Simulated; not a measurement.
Records of electronic-structure calculations.

**I(V) of V(110) / 6.0 Å vacuum / V(110)**

The cell holds 24 atoms: 24 V. Cell: a = 2.621 Å, b = 2.621 Å, c = 67.074 Å, α = 90.0°, β = 90.0°, γ = 109.5°. It derives from V. Regions: left lead, 12 atoms (12 V); right lead, 12 atoms (12 V). Vacuum lies along c.

```yaml
method: plane-wave DFT, PBE, PAW files; density and current solved under bias between two reservoirs (Landauer), atoms on ideal sites; PAW set soft_1 (and 1 further level or step)
program: unnamed code
settings_of_one_run: cutoff 420 eV, 8×8×1 k-mesh, Fermi-Dirac occupations, smearing width 0.1 eV, left face V(110), right face V(110), gap 6 A, plane to plane, PAW set soft 1
cost: 2 runs, 70 min in all on 4 threads of Arm Neoverse V1, shared host (the runs of this entry)
notes: This run has no spin polarisation, although V can carry a moment. The program’s warnings: xc potential rough in thin density. The current falls between 0.6 and 1 V, a negative differential conductance; with so few voltages its onset is rough.
conductance_at_0_v: 1.2e14 S/m²
current_density_at_0p3_v: 2.13e13 A/m²
current_density_at_0p6_v: 2.05e13 A/m²
current_density_at_1_v: 1.50e13 A/m²
current_density_at_1p5_v: 2.19e13 A/m²
current_density_at_2_v: 3.56e13 A/m²
voltage_drop_at_2_v: 1.98 V
```

The junction passes 3.6e13 A/m² at 2 V and has a conductance of 1.2e14 S/m² at 0 V. With 0.097 G0 per surface cell the junction lies between tunnelling and contact.

[Logs are printed without paths, hosts, clocks, repeated set-up lines and the standing remarks that a program may print on its own settings, such as how far it seeks lower states.]

[Hosts, paths, dates, database ids (printed as entryN), source tags and the programs' standing remarks are cut or masked in the printed files.]
